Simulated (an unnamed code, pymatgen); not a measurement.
## What cell gives these lines?

Radiation: neutrons of λ = 1.5402 Å. One phase. It contains Te and P.

Simulated with pymatgen: kinematic powder neutron diffraction, constant wavelength, bound coherent scattering lengths of natural elements, Lorentz factor 1/(sin² θ cos θ), nuclear scattering alone; isotropic B of 0.52 Å² (Te) and 1.07 Å² (P). Listed are lines of intensity 0.1 or more between 5° and 50°, the first 28.

```csv
2θ (°),d (Å),I
13.613,6.4980,0.2
14.436,6.1290,1.5
21.698,4.0914,2.3
23.482,3.7844,7.1
28.356,3.1441,26.4
28.545,3.1237,9.6
29.109,3.0645,0.7
29.774,2.9975,46.1
30.571,2.9212,100.0
32.198,2.7771,2.5
33.521,2.6705,3.1
34.591,2.5903,9.7
35.645,2.5161,20.6
36.284,2.4733,10.3
36.672,2.4480,0.8
38.768,2.3203,71.8
39.801,2.2624,4.4
41.481,2.1746,2.4
41.527,2.1723,12.9
41.653,2.1660,3.6
41.838,2.1569,30.2
43.838,2.0630,15.4
44.227,2.0457,8.1
44.289,2.0430,0.2
45.482,1.9922,1.9
45.828,1.9779,42.0
46.442,1.9532,0.3
46.526,1.9499,2.3
```

**Task.** Index the lines, give the cell and say what the absences tell of the space group.

The lines index on monoclinic axes, where 1/d² = h²a*² + k²b*² + l²c*² + 2hl a*c* cos β*. Least squares over the listed lines gives a*² = 0.005921, b*² = 0.063903, c*² = 0.026621 and 2a*c* cos β* = 0.004717 Å⁻².

| 2θ (°) | 1/d² obs | hkl | 1/d² calc |
| --- | --- | --- | --- |
| 13.613 | 0.02368 | 200 | 0.02368 |
| 14.436 | 0.02662 | 001 | 0.02662 |
| 21.698 | 0.05974 | 201 | 0.05974 |
| 23.482 | 0.06982 | 110 | 0.06982 |
| 28.356 | 0.10116 | 111 | 0.10116 |
| 28.545 | 0.10248 | 4 0 -1 | 0.10248 |
| 29.109 | 0.10649 | 002 | 0.10648 |
| 29.774 | 0.11130 | 2 0 -2 | 0.11130 |
| 30.571 | 0.11719 | 310 | 0.11719 |
| 32.198 | 0.12966 | 3 1 -1 | 0.12966 |
| 33.521 | 0.14022 | 401 | 0.14022 |
| 34.591 | 0.14904 | 202 | 0.14903 |
| 35.645 | 0.15796 | 311 | 0.15796 |
| 36.284 | 0.16348 | 4 0 -2 | 0.16348 |
| 36.672 | 0.16688 | 1 1 -2 | 0.16687 |
| 38.768 | 0.18574 | 112 | 0.18574 |
| 39.801 | 0.19537 | 3 1 -2 | 0.19537 |
| 41.481 | 0.21147 | 6 0 -1 | 0.21147 |
| 41.527 | 0.21192 | 510 | 0.21192 |
| 41.653 | 0.21315 | 600 | 0.21315 |
| 41.838 | 0.21496 | 5 1 -1 | 0.21496 |
| 43.838 | 0.23497 | 2 0 -3 | 0.23497 |
| 44.227 | 0.23895 | 402 | 0.23895 |
| 44.289 | 0.23958 | 003 | 0.23959 |
| 45.482 | 0.25197 | 312 | 0.25197 |
| 45.828 | 0.25561 | 020 | 0.25561 |
| 46.442 | 0.26213 | 511 | 0.26213 |
| 46.526 | 0.26302 | 6 0 -2 | 0.26303 |

Cell: a = 13.2316 Å, b = 3.9559 Å, c = 6.2401 Å, β = 100.83°; volume 320.8 Å³. Other choices of a and c in the same plane describe the same lattice.

All indices obey h+k=2n, so the lattice is C-centred (C). The space group sets no further condition on zones or rows. Absences alone leave C2, Cm and C2/m; intensities must choose among them.

The lines alone don't give the cell's content. In the model, 2 formula units of Te3P4 fill the cell, 22.9 Å³ a site, density 5.25 g/cm³.

Structure used (Te3P4, C2/m (no. 12)):

```csv
site,atom,x,y,z
2a,Te,0,0,0
4i,Te,0.1994,1/2,0.7327
4i,P,0.1553,1/2,0.1202
4i,P,0.4301,1/2,0.5524
```

A made-up structure: cell and coordinates come from a PBEsol relaxation of a made-up starting structure.

Measured cost of the runs behind these results (Te3P4), all on 4 threads of Arm Neoverse V2, shared host:

| program | run | level | atoms | k-mesh | cutoff | wall time |
| --- | --- | --- | --- | --- | --- | --- |
| pymatgen | neutron powder pattern | – | – | – | – | 1.1 s |
| unnamed code | cell relaxation | PBEsol | 7 | 8×8×4 | 420 eV | 3.1 min |

[Logs are printed without paths, hosts, clocks, repeated set-up lines and the standing remarks that a program may print on its own settings, such as how far it seeks lower states.]

[A formula made up here can match a known compound.]
